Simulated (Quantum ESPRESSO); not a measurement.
# Simulated XPS, UPS and emission spectra of Mg, part 5 of 16

Aim: the valence spectrum of Mg from He I to hard X-rays, and which orbitals make each feature.

Quantum ESPRESSO 7.5; DFT, PBE, plane waves, ultrasoft GBRV pseudopotentials, scalar-relativistic (the session's first sound run).

So far. Step 4 (Projected DOS and spectra): At the Fermi level the DOS is 0.71 states/eV a cell. Step 5 (The base run: bands): Of the bands kept, 4 cross the Fermi level on this path.

## Step 6: With PBEsol: self-consistent run

This step: DFT, PBEsol, plane waves, ultrasoft GBRV pseudopotentials, scalar-relativistic (Quantum ESPRESSO 7.5).

The run is repeated with PBEsol on the same cell, to see how much the levels hang on the functional.

scf.in

```
&control
  calculation = 'scf'
  prefix = 'pes'
  outdir = './tmp'
  pseudo_dir = './pp'
  tprnfor = .true.
  tstress = .true.
/
&system
  ibrav = 0
  nat = 2
  ntyp = 1
  ecutwfc = 40.0
  ecutrho = 200.0
  occupations = 'smearing'
  nbnd = 18
  smearing = 'fd'
  degauss = 0.00367
/
&electrons
  conv_thr = 1.2e-08
  mixing_beta = 0.5
  electron_maxstep = 120
/
ATOMIC_SPECIES
Mg 24.3050 mg_pbesol_v1.4.uspp.F.UPF
CELL_PARAMETERS angstrom
 3.209300000 0.000000000 0.000000000
 -1.604650000 2.779335328 0.000000000
 0.000000000 0.000000000 5.210300000
ATOMIC_POSITIONS crystal
Mg 0.666666667 0.333333333 0.750000000
Mg 0.333333333 0.666666667 0.250000000
K_POINTS automatic
12 12 8 0 0 0
```

Command:

```bash
$ OMP_NUM_THREADS=1 mpirun -n 4 pw.x -nk 4 -in scf.in > scf.out
```

The program printed:

```text
[banner, memory and clock lines left out]
Program PWSCF v.7.5 starts

          URL

     Message from routine setup:
     using ibrav=0 with symmetry is DISCOURAGED, use correct ibrav instead

     G-vector sticks info

     bravais-lattice index     =            0
     lattice parameter (alat)  =       6.0647  a.u.
     unit-cell volume          =     313.6249 (a.u.)^3
     number of atoms/cell      =            2
     number of atomic types    =            1
     number of electrons       =        20.00
     number of Kohn-Sham states=           18
     kinetic-energy cutoff     =      40.0000  Ry
     charge density cutoff     =     200.0000  Ry
     scf convergence threshold =      1.2E-08
     mixing beta               =       0.5000
     number of iterations used =            8  plain     mixing
     Exchange-correlation= SLA  PW   PSX  PSC
                           (   1   4  10   8   0   0   0)

     celldm(1)=   6.064698  celldm(2)=   0.000000  celldm(3)=   0.000000
     celldm(4)=   0.000000  celldm(5)=   0.000000  celldm(6)=   0.000000

     crystal axes: (cart. coord. in units of alat)
               a(1) = (   1.000000   0.000000   0.000000 )
               a(2) = (  -0.500000   0.866025   0.000000 )
               a(3) = (   0.000000   0.000000   1.623500 )

     reciprocal axes: (cart. coord. in units 2 pi/alat)
               b(1) = (  1.000000  0.577350 -0.000000 )
               b(2) = (  0.000000  1.154701  0.000000 )
               b(3) = (  0.000000 -0.000000  0.615953 )

     PseudoPot. # 1 for Mg read from file:
     ./pp/mg_pbesol_v1.4.uspp.F.UPF
     Pseudo is Ultrasoft, Zval = 10.0
     Generated by new atomic code, or converted to UPF format
     Using radial grid of  821 points,  7 beta functions with:
                l(1) =   0
                l(2) =   0
                l(3) =   0
                l(4) =   1
                l(5) =   1
                l(6) =   2
                l(7) =   2
     Q(r) pseudized with  8 coefficients,  rinner =    1.200   1.200   1.200
                                                       1.200   1.200

     atomic species   valence    mass     pseudopotential
     Mg               10.00    24.30500     Mg( 1.00)

     24 Sym. Ops., with inversion, found (12 have fractional translation)

   Cartesian axes

     site n.     atom                  positions (alat units)
         1        Mg     tau(   1) = (   0.5000000   0.2886751   1.2176253  )
         2        Mg     tau(   2) = (  -0.0000000   0.5773503   0.4058751  )

     number of k points=    95  Fermi-Dirac smearing, width (Ry)=  0.0037
                       cart. coord. in units 2pi/alat
        k(    1) = (   0.0000000   0.0000000   0.0000000), wk =   0.0017361
        k(    2) = (   0.0000000   0.0000000   0.0769941), wk =   0.0034722
        k(    3) = (   0.0000000   0.0000000   0.1539883), wk =   0.0034722
        k(    4) = (   0.0000000   0.0000000   0.2309824), wk =   0.0034722
        k(    5) = (   0.0000000   0.0000000  -0.3079765), wk =   0.0017361
        k(    6) = (   0.0000000   0.0962250   0.0000000), wk =   0.0104167
        k(    7) = (   0.0000000   0.0962250   0.0769941), wk =   0.0208333
        k(    8) = (   0.0000000   0.0962250   0.1539883), wk =   0.0208333
        k(    9) = (   0.0000000   0.0962250   0.2309824), wk =   0.0208333
        k(   10) = (   0.0000000   0.0962250  -0.3079765), wk =   0.0104167
        k(   11) = (   0.0000000   0.1924501   0.0000000), wk =   0.0104167
        k(   12) = (   0.0000000   0.1924501   0.0769941), wk =   0.0208333
        k(   13) = (   0.0000000   0.1924501   0.1539883), wk =   0.0208333
        k(   14) = (   0.0000000   0.1924501   0.2309824), wk =   0.0208333
        k(   15) = (   0.0000000   0.1924501  -0.3079765), wk =   0.0104167
        k(   16) = (   0.0000000   0.2886751   0.0000000), wk =   0.0104167
[...]
k(   88) = (   0.2500000   0.5292377   0.1539883), wk =   0.0416667
        k(   89) = (   0.2500000   0.5292377   0.2309824), wk =   0.0416667
        k(   90) = (   0.2500000   0.5292377  -0.3079765), wk =   0.0208333
        k(   91) = (   0.3333333   0.5773503   0.0000000), wk =   0.0034722
        k(   92) = (   0.3333333   0.5773503   0.0769941), wk =   0.0069444
        k(   93) = (   0.3333333   0.5773503   0.1539883), wk =   0.0069444
        k(   94) = (   0.3333333   0.5773503   0.2309824), wk =   0.0069444
        k(   95) = (   0.3333333   0.5773503  -0.3079765), wk =   0.0034722

     Dense  grid:    14979 G-vectors     FFT dimensions: (  27,  27,  48)

     Smooth grid:    10695 G-vectors     FFT dimensions: (  25,  25,  40)

     Initial potential from superposition of free atoms

     starting charge      19.3995, renormalised to      20.0000
     Starting wfcs are   10 randomized atomic wfcs +    8 random wfcs

     per-process dynamical memory:    23.5 Mb

     Self-consistent Calculation

     iteration #  1     ecut=    40.00 Ry     beta= 0.50
     Davidson diagonalization with overlap
     ethr =  1.00E-02,  avg # of iterations =  6.3

     total energy              =    -250.20843439 Ry
     estimated scf accuracy    <       0.29444968 Ry

     iteration #  2     ecut=    40.00 Ry     beta= 0.50
     Davidson diagonalization with overlap
     ethr =  1.47E-03,  avg # of iterations =  2.0

     total energy              =    -250.23187347 Ry
     estimated scf accuracy    <       0.01981031 Ry

     iteration #  3     ecut=    40.00 Ry     beta= 0.50
     Davidson diagonalization with overlap
     ethr =  9.91E-05,  avg # of iterations =  3.0

     total energy              =    -250.23357198 Ry
     estimated scf accuracy    <       0.00148250 Ry

     iteration #  4     ecut=    40.00 Ry     beta= 0.50
     Davidson diagonalization with overlap
     ethr =  7.41E-06,  avg # of iterations =  3.8

     total energy              =    -250.23365585 Ry
     estimated scf accuracy    <       0.00000116 Ry

     iteration #  5     ecut=    40.00 Ry     beta= 0.50
     Davidson diagonalization with overlap
     ethr =  5.81E-09,  avg # of iterations =  2.1

     total energy              =    -250.23365692 Ry
     estimated scf accuracy    <       0.00000019 Ry

     iteration #  6     ecut=    40.00 Ry     beta= 0.50
     Davidson diagonalization with overlap
     ethr =  9.44E-10,  avg # of iterations =  1.1

     End of self-consistent calculation

          k = 0.0000 0.0000 0.0000 (  1315 PWs)   bands (ev):

   -70.4402 -70.4374 -37.4171 -37.3892 -37.3892 -37.3859 -37.3844 -37.3844
    -1.6052   3.6109   4.0309  16.1281  16.1281  16.2264  16.2264  17.0161
    18.5894  19.6710

          k = 0.0000 0.0000 0.0770 (  1328 PWs)   bands (ev):

   -70.4401 -70.4375 -37.4159 -37.3890 -37.3890 -37.3871 -37.3846 -37.3846
    -1.5181   2.5582   5.2341  16.1066  16.1972  16.1972  16.2858  16.2858
    18.6501  18.7709

          k = 0.0000 0.0000 0.1540 (  1304 PWs)   bands (ev):

   -70.4398 -70.4378 -37.4126 -37.3905 -37.3885 -37.3885 -37.3851 -37.3851
    -1.2574   1.4752   6.7684  14.2089  16.3969  16.3969  16.4578  16.4578
    18.7484  18.8163

          k = 0.0000 0.0000 0.2310 (  1304 PWs)   bands (ev):

   -70.4394 -70.4383 -37.4075 -37.3956 -37.3877 -37.3877 -37.3859 -37.3859
    -0.8248   0.5455   8.4491  12.1987  16.6861  16.6861  16.7081  16.7081
    18.2537  18.2540

          k = 0.0000 0.0000-0.3080 (  1316 PWs)   bands (ev):

   -70.4388 -70.4388 -37.4016 -37.4016 -37.3868 -37.3868 -37.3868 -37.3868
    -0.2226  -0.2226  10.2645  10.2645  16.8725  16.8725  16.8725  16.8725
    18.0016  18.0017

          k = 0.0000 0.0962 0.0000 (  1335 PWs)   bands (ev):

   -70.4401 -70.4373 -37.4165 -37.3907 -37.3897 -37.3862 -37.3860 -37.3847
    -1.4693   3.7346   4.1629  13.8635  14.9250  15.7358  17.6141  17.8801
    18.5140  19.2947

          k = 0.0000 0.0962 0.0770 (  1328 PWs)   bands (ev):

   -70.4400 -70.4374 -37.4153 -37.3904 -37.3895 -37.3878 -37.3857 -37.3849
    -1.3823   2.6874   5.3601  13.9251  14.9963  15.6796  16.6177  17.5941
    17.9851  18.7721

          k = 0.0000 0.0962 0.1540 (  1328 PWs)   bands (ev):

   -70.4397 -70.4377 -37.4122 -37.3912 -37.3899 -37.3889 -37.3861 -37.3854
    -1.1221   1.6063   6.8907  13.9455  14.5569  15.2097  15.8738  17.2881
    17.3280  18.3882

          k = 0.0000 0.0962 0.2310 (  1334 PWs)   bands (ev):

[...]
17.2095  18.1359

          k = 0.0000 0.0962-0.3080 (  1328 PWs)   bands (ev):

[...]
17.5576  17.5576

          k = 0.0000 0.1925 0.0000 (  1341 PWs)   bands (ev):

[...]
18.4559  18.5472

          k = 0.0000 0.1925 0.0770 (  1335 PWs)   bands (ev):

[...]
17.4538  17.8660

          k = 0.0000 0.1925 0.1540 (  1333 PWs)   bands (ev):

[...]
16.5173  17.8414

          k = 0.0000 0.1925 0.2310 (  1332 PWs)   bands (ev):

[...]
16.1179  17.1981

          k = 0.0000 0.1925-0.3080 (  1330 PWs)   bands (ev):

[...]
16.5684  16.5684

          k = 0.0000 0.2887 0.0000 (  1335 PWs)   bands (ev):

[...]
k = 0.0000 0.2887 0.0770 (  1335 PWs)   bands (ev):

[...]
k = 0.0000 0.2887 0.1540 (  1340 PWs)   bands (ev):

[...]
k = 0.0000 0.2887 0.2310 (  1335 PWs)   bands (ev):

[...]
k = 0.0000 0.2887-0.3080 (  1336 PWs)   bands (ev):

[...]
k = 0.0000 0.3849-0.3080 (  1346 PWs)   bands (ev):

[...]
k = 0.0000 0.4811-0.3080 (  1340 PWs)   bands (ev):

[...]
k = 0.0000-0.5774 0.0000 (  1336 PWs)   bands (ev):

[...]
k = 0.0000-0.5774 0.0770 (  1336 PWs)   bands (ev):

[...]
k = 0.0000-0.5774 0.1540 (  1354 PWs)   bands (ev):

[...]
k = 0.0000-0.5774 0.2310 (  1344 PWs)   bands (ev):

[...]
k = 0.0000-0.5774-0.3080 (  1352 PWs)   bands (ev):

[...]
k = 0.0833 0.1443-0.3080 (  1316 PWs)   bands (ev):

[...]
k = 0.0833 0.2406-0.3080 (  1330 PWs)   bands (ev):

[...]
k = 0.0833 0.3368-0.3080 (  1336 PWs)   bands (ev):

[...]
k = 0.0833 0.4330-0.3080 (  1346 PWs)   bands (ev):

[...]
k = 0.0833 0.5292-0.3080 (  1344 PWs)   bands (ev):

[...]
k = 0.1667 0.2887-0.3080 (  1336 PWs)   bands (ev):

[...]
k = 0.1667 0.3849-0.3080 (  1346 PWs)   bands (ev):

[...]
k = 0.1667 0.4811-0.3080 (  1352 PWs)   bands (ev):

[...]
k = 0.1667 0.5774-0.3080 (  1356 PWs)   bands (ev):

[...]
k = 0.2500 0.4330-0.3080 (  1348 PWs)   bands (ev):

[...]
k = 0.2500 0.5292 0.0000 (  1350 PWs)   bands (ev):

[...]
k = 0.2500 0.5292 0.0770 (  1352 PWs)   bands (ev):

[...]
k = 0.2500 0.5292 0.1540 (  1351 PWs)   bands (ev):

[...]
14.6694  18.9715

          k = 0.2500 0.5292 0.2310 (  1351 PWs)   bands (ev):

[...]
16.1563  17.1662

          k = 0.2500 0.5292-0.3080 (  1352 PWs)   bands (ev):

[...]
16.5408  16.5409

          k = 0.3333 0.5774 0.0000 (  1362 PWs)   bands (ev):

[...]
11.1551  22.1245

          k = 0.3333 0.5774 0.0770 (  1347 PWs)   bands (ev):

   -70.4368 -70.4368 -37.4069 -37.4046 -37.4046 -37.3985 -37.3966 -37.3966
     4.7432   4.7586   4.7586   8.5848   8.7868   8.7868  11.2315  11.8931
    11.8931  21.9655

          k = 0.3333 0.5774 0.1540 (  1353 PWs)   bands (ev):

   -70.4368 -70.4368 -37.4072 -37.4072 -37.4059 -37.3995 -37.3940 -37.3940
     4.9727   4.9727   4.9835   7.5494   7.8916   7.8916  12.7563  13.2503
    13.2503  20.3792

          k = 0.3333 0.5774 0.2310 (  1359 PWs)   bands (ev):

   -70.4368 -70.4368 -37.4091 -37.4091 -37.4045 -37.4010 -37.3922 -37.3922
     5.2808   5.2808   5.3842   6.6675   7.1381   7.1381  14.4516  14.7974
    14.7974  18.3052

          k = 0.3333 0.5774-0.3080 (  1332 PWs)   bands (ev):

   -70.4368 -70.4368 -37.4097 -37.4097 -37.4027 -37.4027 -37.3915 -37.3915
     5.4785   5.4785   5.9455   5.9455   6.7885   6.7885  16.0727  16.0727
    16.3061  16.3061

     the Fermi energy is     5.2118 ev

!    total energy              =    -250.23365694 Ry
     estimated scf accuracy    <          3.2E-09 Ry
     smearing contrib. (-TS)   =      -0.00057118 Ry
     internal energy E=F+TS    =    -250.23308576 Ry

     The total energy is F=E-TS. E is the sum of the following terms:
     one-electron contribution =    -210.32464373 Ry
     hartree contribution      =     100.38192988 Ry
     xc contribution           =     -33.17404864 Ry
     ewald contribution        =    -107.11632326 Ry

     convergence has been achieved in   6 iterations

     Forces acting on atoms (cartesian axes, Ry/au):

     atom    1 type  1   force =    -0.00000000   -0.00000000    0.00000000
     atom    2 type  1   force =     0.00000000    0.00000000    0.00000000

     Total force =     0.000000     Total SCF correction =     0.000000

     Computing stress (Cartesian axis) and pressure

          total   stress  (Ry/bohr**3)                   (kbar)     P=      -11.93
  -0.00006183  -0.00000000   0.00000000           -9.10       -0.00        0.00
   0.00000000  -0.00006183  -0.00000000            0.00       -9.10       -0.00
   0.00000000  -0.00000000  -0.00011967            0.00       -0.00      -17.60

     XML data file, charge density, pseudopotentials, collected wavefunctions

                                        0.00s GPU  (     653 calls)
```

Wall time 6.5 s (4 MPI ranks of Arm Neoverse V1, shared host); 25 s of CPU time.

This step gave:

```
free energy  : -3404.6023 eV
Fermi energy : 5.212 eV
pressure     : -1.193 GPa
```

The run ends at a pressure of -1.19 GPa.

(Continued in part 6 of 16.)

[Logs are printed without paths, hosts, clocks, repeated set-up lines and the standing remarks that a program may print on its own settings, such as how far it seeks lower states.]

[Hosts, paths, dates, database ids (printed as entryN), source tags and the programs' standing remarks are cut or masked in the printed files.]

[Maps of the electrostatic potential energy from the unnamed code leave out the sawtooth potential of an applied field or a dipole correction, so their vacuum need not be flat; work functions include it.]

[Peak lists hold at most the 14 tallest peaks of each spectrum; further lines can be left out.]
